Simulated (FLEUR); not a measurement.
# Mn3ZnN: parallel and opposed starts

Aim: find out whether Mn3ZnN carries moments, and which collinear order costs least.

Calculated with FLEUR MaX-R8.1; PBEsol; all-electron FLAPW, Dirac cores, scalar-relativistic bands.

## (1) Set-up

The structure is cubic, space group Pm-3m (No. 221). The conventional cell has a = 3.902 Å, b = 3.902 Å, c = 3.902 Å, α = 90.00°, β = 90.00°, γ = 90.00°. Nearest to Mn lie 2 N at 1.95 Å. Nearest to Zn lie 12 Mn at 2.76 Å. Nearest to N lie 6 Mn at 1.95 Å. Farther neighbours and most contacts between anions are not listed.

Structure file:

```cif
data_structure
_symmetry_space_group_name_H-M 'Pm-3m'
_symmetry_Int_Tables_number 221
_cell_length_a 3.9020
_cell_length_b 3.9020
_cell_length_c 3.9020
_cell_angle_alpha 90.000
_cell_angle_beta 90.000
_cell_angle_gamma 90.000
_cell_volume 59.41
loop_
_atom_site_label
_atom_site_type_symbol
_atom_site_symmetry_multiplicity
_atom_site_Wyckoff_symbol
_atom_site_fract_x
_atom_site_fract_y
_atom_site_fract_z
_atom_site_occupancy
Mn1 Mn 3 c 0.00000 0.50000 0.50000 1
Zn1 Zn 1 a 0.00000 0.00000 0.00000 1
N1 N 1 b 0.50000 0.50000 0.50000 1
```

## (2) Run 1 (ferro +++)

The parallel start is the test of whether parallel moments hold.

inpgen writes inp.xml from crystal.txt; cutoffs, mixing, functional, smearing and local orbitals are then set in the file. The k list default-1 (kpts.xml, not shown) is a Γ-centred 8×8×8 mesh; where the ranks do not divide the number of points, some are split in two of half the weight.

File inp.xml:

```
<?xml version="1.0" encoding="UTF-8" standalone="no"?>
<fleurInput fleurInputVersion="0.39">
   <comment>
      Mn3ZnN
   </comment>
   <calculationSetup>
      <cutoffs Kmax="4.4" Gmax="13.2" GmaxXC="13.2" numbands="0"/>
      <scfLoop itmax="90" minDistance="0.00002" maxIterBroyd="15" imix="Anderson" alpha="0.05" precondParam="0.0" spinf="2.0" sdNocoIR="T"/>
      <coreElectrons ctail="T" frcor="F" kcrel="0" coretail_lmax="0"/>
      <xcFunctional name="PBEs" relativisticCorrections="F"/>
      <magnetism jspins="2"/>
      <soc l_soc="F" theta="0.0" phi="0.0" spav="F"/>
      <expertModes spex="0" secvar="F"/>
      <geometryOptimization l_f="F" forcealpha="1.0" forcemix="BFGS" epsdisp="0.00001" epsforce="0.00001"/>
      <ldaU l_linMix="F" mixParam="0.05" spinf="1.0"/>
   </calculationSetup>
   <cell>
      <bzIntegration valenceElectrons="62.0" mode="hist" fermiSmearingEnergy="0.00110248">
         <kPointListSelection listName="default-1"/>
         <xi:include xmlns:xi="http://www.w3.org/2001/XInclude" href="kpts.xml"> </xi:include>
      </bzIntegration>
      <xi:include xmlns:xi="http://www.w3.org/2001/XInclude" href="sym.xml"> </xi:include>
      <bulkLattice scale="1.0">
         <bravaisMatrix>
            <row-1>    7.3737113381891994     0.0000000000000000     0.0000000000000000</row-1>
            <row-2>    0.0000000000000000     7.3737113381891994     0.0000000000000000</row-2>
            <row-3>    0.0000000000000000     0.0000000000000000     7.3737113381891994</row-3>
         </bravaisMatrix>
      </bulkLattice>
   </cell>
   <atomSpecies>
      <species name="Manganese 3.500" element="Mn" atomicNumber="25">
         <mtSphere radius="2.3" gridPoints="761" logIncrement="0.016"/>
         <atomicCutoffs lmax="8" lnonsphr="6"/>
         <electronConfig flipSpins="F">
            <coreConfig>(1s1/2) (2s1/2) (2p1/2) (2p3/2)</coreConfig>
            <valenceConfig>(3s1/2) (3p1/2) (3p3/2) (4s1/2) (3d3/2) (3d5/2)</valenceConfig>
            <stateOccupation state="(3d3/2)" spinUp="1.25" spinDown="0.75"/>
            <stateOccupation state="(3d5/2)" spinUp="3.0" spinDown="0.0"/>
         </electronConfig>
         <energyParameters s="4" p="4" d="3" f="4"/>
         <lo type="SCLO" l="0" n="3" eDeriv="0"/>
         <lo type="SCLO" l="1" n="3" eDeriv="0"/>
      </species>
      <species name="Zinc (Zn)" element="Zn" atomicNumber="30">
         <mtSphere radius="2.79" gridPoints="923" logIncrement="0.014"/>
         <atomicCutoffs lmax="10" lnonsphr="8"/>
         <electronConfig flipSpins="F">
            <coreConfig>(1s1/2) (2s1/2) (2p1/2) (2p3/2) (3s1/2) (3p1/2) (3p3/2)</coreConfig>
            <valenceConfig>(4s1/2) (3d3/2) (3d5/2)</valenceConfig>
         </electronConfig>
         <energyParameters s="4" p="4" d="3" f="4"/>
      </species>
      <species name="Nitrogen (N)" element="N" atomicNumber="7">
         <mtSphere radius="1.3" gridPoints="431" logIncrement="0.024"/>
         <atomicCutoffs lmax="6" lnonsphr="4"/>
         <electronConfig flipSpins="F">
            <coreConfig>(1s1/2)</coreConfig>
            <valenceConfig>(2s1/2) (2p1/2) (2p3/2)</valenceConfig>
            <stateOccupation state="(2p1/2)" spinUp="0.500000" spinDown="0.500000"/>
            <stateOccupation state="(2p3/2)" spinUp="1.000000" spinDown="1.000000"/>
         </electronConfig>
         <energyParameters s="2" p="2" d="3" f="4"/>
      </species>
   </atomSpecies>
   <atomGroups>
      <atomGroup species="Manganese 3.500">
         <relPos label="                   1">.0000000000 1.000/2.000 1.000/2.000</relPos>
         <relPos label="                   2">1.000/2.000 .0000000000 1.000/2.000</relPos>
         <relPos label="                   3">1.000/2.000 1.000/2.000 .0000000000</relPos>
         <force calculate="T" relaxXYZ="TTT"/>
      </atomGroup>
      <atomGroup species="Zinc (Zn)">
         <relPos label="                   4">.0000000000 .0000000000 .0000000000</relPos>
         <force calculate="T" relaxXYZ="TTT"/>
      </atomGroup>
      <atomGroup species="Nitrogen (N)">
         <relPos label="                   5">1.000/2.000 1.000/2.000 1.000/2.000</relPos>
         <force calculate="T" relaxXYZ="TTT"/>
      </atomGroup>
   </atomGroups>
   <output dos="F" band="F" slice="F">
      <bandDOS minEnergy="-.5*Htr" maxEnergy="0.5*Htr" sigma="0.015" storeEVData="T"/>
      <plotting iplot="0" polar="F">
         <plot TwoD="T" vec1="  1.0  0.0  0.0" vec2="  0.0  1.0  0.0" vec3="  0.0  0.0  1.0" zero="  0.0  0.0  0.0" file="plot"/>
      </plotting>
      <moessbauerParams electricFieldGradient="F" isomerShift="F" coreHyperfine="F" valenceHyperfine="F"/>
   </output>
</fleurInput>
```

File crystal.txt:

```
Mn3ZnN
&input film=F cartesian=F /
3.90200000000  0.00000000000  0.00000000000
0.00000000000  3.90200000000  0.00000000000
0.00000000000  0.00000000000  3.90200000000
1.8897261246
1.0 1.0 1.0

5
25 0.00000000000  0.50000000000  0.50000000000 : 3.500
25 0.50000000000  0.00000000000  0.50000000000 : 3.500
25 0.50000000000  0.50000000000  0.00000000000 : 3.500
30 0.00000000000  0.00000000000  0.00000000000
7 0.50000000000  0.50000000000  0.50000000000

&kpt div1=8 div2=8 div3=8 gamma=T /
```

On the command line:

```bash
$ OMP_NUM_THREADS=1 inpgen -f crystal.txt > inpgen.log  # inp.xml is then edited as shown
$ OMP_NUM_THREADS=1 mpirun -n 4 fleur_MPI > fleur.log
```

The log of the run:

```text
Welcome to FLEUR        (www.flapw.de)
      MaX-Release 8.1          (www.max-centre.eu)

 ========== k-point set info ==========
 Selected k-point list: default-1
 k-point list type: mesh
 0 x 0 x 0
 Number of k points: 36

 ------------Calculation Setup---------------------------
 Number of MPI-tasks      :            4
 Number of PE/node        :            4
 Number of OMP-threads    :            1
 k-points in parallel     :            4
 pe's per k-point         :            1
 No of k-point loops      :            9
 Eigenvalue solver        :       lapack
 Number of basis functions:          622
 Approximate size of matrices (H+S) per k-point:         0.006 GB
 --------------------------------------------------------
 Iteration:     1   Distance:      24.51687846 me/bohr^3
 Iteration:     2   Distance:      19.39667138 me/bohr^3
 Iteration:     3   Distance:      10.36345221 me/bohr^3
 Iteration:     4   Distance:       8.16442481 me/bohr^3
 Iteration:     5   Distance:       5.94752431 me/bohr^3
 Iteration:     6   Distance:       6.52360994 me/bohr^3
 Iteration:     7   Distance:       3.14938105 me/bohr^3
 Iteration:     8   Distance:       2.98303691 me/bohr^3
 Iteration:     9   Distance:       2.65768598 me/bohr^3
 Iteration:    10   Distance:       2.63840561 me/bohr^3
[... 18 iterations left out ...]
 Iteration:    29   Distance:       0.00096808 me/bohr^3
 Iteration:    30   Distance:       0.00094415 me/bohr^3
 Iteration:    31   Distance:       0.00072483 me/bohr^3
 Iteration:    32   Distance:       0.00051537 me/bohr^3
 Iteration:    33   Distance:       0.00038144 me/bohr^3
 Iteration:    34   Distance:       0.00016459 me/bohr^3
 Iteration:    35   Distance:       0.00005924 me/bohr^3
 Iteration:    36   Distance:       0.00004709 me/bohr^3
 Iteration:    37   Distance:       0.00002901 me/bohr^3
 Iteration:    38   Distance:       0.00000502 me/bohr^3

 ********************************************************************
 Run finished successfully
 Stop message:
   all done
 ********************************************************************

--- out.xml (last complete iteration) ---
<iteration numberForCurrentRun="   38" overallNumber="   38">
         [... left out ...]
         <bandgap value="0.0056791694" units="eV"/>
         <sumValenceSingleParticleEnergies value="-29.3461784110" units="Htr"/>
         <FermiEnergy value="0.4273595467" units="Htr"/>
         <valenceDensity>
            <mtCharges spin="1">
               <mtCharge atomType="1" total="8.1186066" s="1.1439052" p="3.1703188" d="3.7733850" f="0.0230176"/>
               <mtCharge atomType="2" total="5.9101673" s="0.4264398" p="0.4299556" d="5.0075236" f="0.0311785"/>
               <mtCharge atomType="3" total="1.4137056" s="0.4778481" p="0.9260411" d="0.0088124" f="0.0008817"/>
            </mtCharges>
            <mtCharges spin="2">
               <mtCharge atomType="1" total="5.6738770" s="1.1371187" p="3.1658568" d="1.3412408" f="0.0216594"/>
               <mtCharge atomType="2" total="6.0414781" s="0.4856413" p="0.5632993" d="4.9681814" f="0.0179749"/>
               <mtCharge atomType="3" total="1.5005861" s="0.4879819" p="1.0056001" d="0.0065160" f="0.0004418"/>
            </mtCharges>
            <spinDependentCharge spin="1" total="34.5981887" interstitial="2.9184959" mtSpheres="31.6796928"/>
            <spinDependentCharge spin="2" total="27.4018113" interstitial="2.8381162" mtSpheres="24.5636952"/>
            <totalCharge value="62.0000000000"/>
         </valenceDensity>
         [... left out ...]
         <allElectronCharges>
            <spinDependentCharge spin="1" total="59.5981887" interstitial="2.9186276" mtSpheres="56.6795610"/>
            <spinDependentCharge spin="2" total="52.4018113" interstitial="2.8382504" mtSpheres="49.5635609"/>
            <totalCharge value="111.9999999812"/>
         </allElectronCharges>
         <magneticMomentsInMTSpheres units="muBohr">
            <globalMagMoment atomType="1" vec="0.00000   0.00000   2.44473"/>
            <localMagMoment atomType="1" vec="0.00000   0.00000   2.44473"/>
            <globalMagMoment atomType="2" vec="0.00000   0.00000  -0.13131"/>
            <localMagMoment atomType="2" vec="0.00000   0.00000  -0.13131"/>
            <globalMagMoment atomType="3" vec="0.00000   0.00000  -0.08688"/>
            <localMagMoment atomType="3" vec="0.00000   0.00000  -0.08688"/>
         </magneticMomentsInMTSpheres>
         <moessbauerParams unitsHFF="kG" unitsIS="e/bohr^3" unitsEFG="Htr/bohr^2">
         </moessbauerParams>
         <totalEnergy value="    -5321.9600153872" units="Htr">
            <sumOfEigenvalues value="    -3055.8260378787">
               <coreElectrons value="-3026.4798594677"/>
               <valenceElectrons value="-29.3461784110"/>
            </sumOfEigenvalues>
            <densityCoulombPotentialIntegral value="-8151.6550301192"/>
            <densityEffectivePotentialIntegral value="-8453.4849713636"/>
            <chargeDenXCDenIntegral value="-230.4691822177"/>
            <FockExchangeEnergyValence value="0.0000000000"/>
            <FockExchangeEnergyCore value="0.0000000000"/>
            <atomTypeDependentContributions atomType="1">
               <electronNucleiInteractionDifferentMTs value="4140.1518995488"/>
               <MadelungTerm value="-33.3894515411"/>
            </atomTypeDependentContributions>
            <atomTypeDependentContributions atomType="2">
               <electronNucleiInteractionDifferentMTs value="2166.5195024210"/>
               <MadelungTerm value="-7.2109309098"/>
            </atomTypeDependentContributions>
            <atomTypeDependentContributions atomType="3">
               <electronNucleiInteractionDifferentMTs value="60.3390122223"/>
               <MadelungTerm value="-5.7114549519"/>
            </atomTypeDependentContributions>
            <tkbTimesEntropy value="0.0006469325"/>
            <freeEnergy value="-5321.9606623197"/>
            <extrapolationTo0K value="-5321.9603388535"/>
         </totalEnergy>
         <densityConvergence units="me/bohr^3">
            <chargeDensity spin="1" distance="0.0000027043"/>
            <chargeDensity spin="2" distance="0.0000040729"/>
            <overallChargeDensity distance="0.0000047547"/>
            <spinDensity distance="0.0000050196"/>
         </densityConvergence>
      </iteration>
```

Wall time 2.2 min (4 MPI ranks of Arm Neoverse V1, shared host); peak memory 0.31 GiB.

Spin moment in the muffin-tin sphere by atom:

```tsv
atom	spin moment in the muffin-tin sphere (μB)
Mn1	2.44
Mn2	2.44
Mn3	2.44
Zn4	-0.13
N5	-0.09
```

Read from the output:

```yaml
free_energy: -144817.9272 eV
program_s_band_gap_on_this_mesh_in_a_metal_only_a_level_spacing: 0.005679 eV
magnetization: 7.196 μB
final_state: ferromagnetic, with opposed induced moments
```

After 38 cycles the largest moment stands at 2.44 μB.

## (3) Order 2, typed as ferri ++-

Reversing part of the moments tests the sign of the couplings between them.

Edit inp.xml of step 2 so:

```diff
@@ -44,2 +44,15 @@
       </species>
+      <species name="Manganese -3.500" element="Mn" atomicNumber="25">
+         <mtSphere radius="2.3" gridPoints="761" logIncrement="0.016"/>
+         <atomicCutoffs lmax="8" lnonsphr="6"/>
+         <electronConfig flipSpins="F">
+            <coreConfig>(1s1/2) (2s1/2) (2p1/2) (2p3/2)</coreConfig>
+            <valenceConfig>(3s1/2) (3p1/2) (3p3/2) (4s1/2) (3d3/2) (3d5/2)</valenceConfig>
+            <stateOccupation state="(3d3/2)" spinUp="0.75" spinDown="1.25"/>
+            <stateOccupation state="(3d5/2)" spinUp="0.0" spinDown="3.0"/>
+         </electronConfig>
+         <energyParameters s="4" p="4" d="3" f="4"/>
+         <lo type="SCLO" l="0" n="3" eDeriv="0"/>
+         <lo type="SCLO" l="1" n="3" eDeriv="0"/>
+      </species>
       <species name="Zinc (Zn)" element="Zn" atomicNumber="30">
@@ -69,2 +82,5 @@
          <relPos label="                   2">1.000/2.000 .0000000000 1.000/2.000</relPos>
+         <force calculate="T" relaxXYZ="TTT"/>
+      </atomGroup>
+      <atomGroup species="Manganese -3.500">
          <relPos label="                   3">1.000/2.000 1.000/2.000 .0000000000</relPos>
```

Edit crystal.txt of step 2 so:

```diff
@@ -11,3 +11,3 @@
 25 0.50000000000  0.00000000000  0.50000000000 : 3.500
-25 0.50000000000  0.50000000000  0.00000000000 : 3.500
+25 0.50000000000  0.50000000000  0.00000000000 : -3.500
 30 0.00000000000  0.00000000000  0.00000000000
```

The log of the run:

```text
[banner, memory and clock lines left out]
Welcome to FLEUR        (www.flapw.de)
      MaX-Release 8.1          (www.max-centre.eu)

 ========== k-point set info ==========
 Selected k-point list: default-1
 k-point list type: mesh
 0 x 0 x 0
 Number of k points: 76

 ------------Calculation Setup---------------------------
 Number of PE/node        :            4
 Number of OMP-threads    :            1
 k-points in parallel     :            4
 pe's per k-point         :            1
 No of k-point loops      :           19
 Eigenvalue solver        :       lapack
 Number of basis functions:          622
 Approximate size of matrices (H+S) per k-point:         0.006 GB
 Iteration:     1   Distance:      24.34121066 me/bohr^3
 Iteration:     2   Distance:      19.13701233 me/bohr^3
 Iteration:     3   Distance:      10.39023781 me/bohr^3
 Iteration:     4   Distance:       7.95429279 me/bohr^3
 Iteration:     5   Distance:       7.25985941 me/bohr^3
 Iteration:     6   Distance:       5.31391288 me/bohr^3
 Iteration:     7   Distance:       4.52200825 me/bohr^3
 Iteration:     8   Distance:       3.10710057 me/bohr^3
 Iteration:     9   Distance:       3.13454710 me/bohr^3
 Iteration:    10   Distance:       2.59960638 me/bohr^3
[... 33 iterations left out ...]
 Iteration:    44   Distance:       0.00039966 me/bohr^3
 Iteration:    45   Distance:       0.00030492 me/bohr^3
 Iteration:    46   Distance:       0.00024165 me/bohr^3
 Iteration:    47   Distance:       0.00015938 me/bohr^3
 Iteration:    48   Distance:       0.00009151 me/bohr^3
 Iteration:    49   Distance:       0.00007648 me/bohr^3
 Iteration:    50   Distance:       0.00004952 me/bohr^3
 Iteration:    51   Distance:       0.00003641 me/bohr^3
 Iteration:    52   Distance:       0.00002523 me/bohr^3
 Iteration:    53   Distance:       0.00001606 me/bohr^3

 ********************************************************************
 Run finished successfully
 Stop message:
   all done
 ********************************************************************

--- out.xml (last complete iteration) ---
<iteration numberForCurrentRun="   53" overallNumber="   53">
         [... left out ...]
         <bandgap value="0.0011513587" units="eV"/>
         <sumValenceSingleParticleEnergies value="-29.4190423540" units="Htr"/>
         <FermiEnergy value="0.4263580291" units="Htr"/>
         <valenceDensity>
            <mtCharges spin="1">
               <mtCharge atomType="1" total="7.8709384" s="1.1494523" p="3.1766743" d="3.5152450" f="0.0218972"/>
               <mtCharge atomType="2" total="5.4604974" s="1.1290596" p="3.1633491" d="1.1357702" f="0.0235868"/>
               <mtCharge atomType="3" total="5.9588352" s="0.4519073" p="0.4748548" d="4.9943023" f="0.0262634"/>
               <mtCharge atomType="4" total="1.4485881" s="0.4817246" p="0.9580065" d="0.0080495" f="0.0007265"/>
            </mtCharges>
            <mtCharges spin="2">
               <mtCharge atomType="1" total="5.9170971" s="1.1329572" p="3.1668602" d="1.5857386" f="0.0231039"/>
               <mtCharge atomType="2" total="8.3037050" s="1.1610863" p="3.1860875" d="3.9276073" f="0.0214201"/>
               <mtCharge atomType="3" total="6.0016095" s="0.4696748" p="0.5114734" d="4.9864089" f="0.0240242"/>
               <mtCharge atomType="4" total="1.4699693" s="0.4832156" p="0.9780689" d="0.0079228" f="0.0006884"/>
            </mtCharges>
            <spinDependentCharge spin="1" total="31.4943323" interstitial="2.8845350" mtSpheres="28.6097974"/>
            <spinDependentCharge spin="2" total="30.5056677" interstitial="2.8961897" mtSpheres="27.6094780"/>
            <totalCharge value="62.0000000000"/>
         </valenceDensity>
         [... left out ...]
         <magneticMomentsInMTSpheres units="muBohr">
            <globalMagMoment atomType="1" vec="0.00000   0.00000   1.95384"/>
            <localMagMoment atomType="1" vec="0.00000   0.00000   1.95384"/>
            <globalMagMoment atomType="2" vec="0.00000   0.00000  -2.84321"/>
            <localMagMoment atomType="2" vec="0.00000   0.00000  -2.84321"/>
            <globalMagMoment atomType="3" vec="0.00000   0.00000  -0.04277"/>
            <localMagMoment atomType="3" vec="0.00000   0.00000  -0.04277"/>
            <globalMagMoment atomType="4" vec="0.00000   0.00000  -0.02138"/>
            <localMagMoment atomType="4" vec="0.00000   0.00000  -0.02138"/>
         </magneticMomentsInMTSpheres>
         [... left out ...]
         <totalEnergy value="    -5321.9648891903" units="Htr">
            <sumOfEigenvalues value="    -3056.0179436511">
               <coreElectrons value="-3026.5989012971"/>
               <valenceElectrons value="-29.4190423540"/>
            </sumOfEigenvalues>
            <densityCoulombPotentialIntegral value="-8151.8341772387"/>
            <densityEffectivePotentialIntegral value="-8453.6069362225"/>
            <chargeDenXCDenIntegral value="-230.4267667487"/>
            <FockExchangeEnergyValence value="0.0000000000"/>
            <FockExchangeEnergyCore value="0.0000000000"/>
         [... left out ...]
            <tkbTimesEntropy value="0.0005433804"/>
            <freeEnergy value="-5321.9654325707"/>
            <extrapolationTo0K value="-5321.9651608805"/>
         </totalEnergy>
         <densityConvergence units="me/bohr^3">
            <chargeDensity spin="1" distance="0.0000062377"/>
            <chargeDensity spin="2" distance="0.0000143544"/>
            <overallChargeDensity distance="0.0000160632"/>
            <spinDensity distance="0.0000152279"/>
         </densityConvergence>
      </iteration>
```

It took 6.2 min on 4 MPI ranks; peak memory 0.38 GiB.

Spin moment in the muffin-tin sphere by atom:

```tsv
atom	spin moment in the muffin-tin sphere (μB)
Mn1	1.95
Mn2	1.95
Mn3	-2.84
Zn4	-0.04
N5	-0.02
```

Numbers from this step:

- free energy: -144818.0570 eV
- program's band gap on this mesh (in a metal only a level spacing): 0.001151 eV
- magnetization: 0.9887 μB
- final state: ferrimagnetic

It lies 43.3 meV a seeded atom under the first start, and its largest moment is 2.84 μB against 2.44 μB.

(Part 1 of 2 ends here.)

[Logs and program files are shortened in this print: banners, set-up blocks, solver, clock and traceback lines can be left out without a mark of their own.]

[Logs are printed without paths, hosts, clocks, repeated set-up lines and the standing remarks that a program may print on its own settings, such as how far it seeks lower states.]

[Hosts, paths, dates, database ids (printed as entryN), source tags and the programs' standing remarks are cut or masked in the printed files.]

[Where a cell is said to come from a database of computed structures, the database is the Materials Project.]
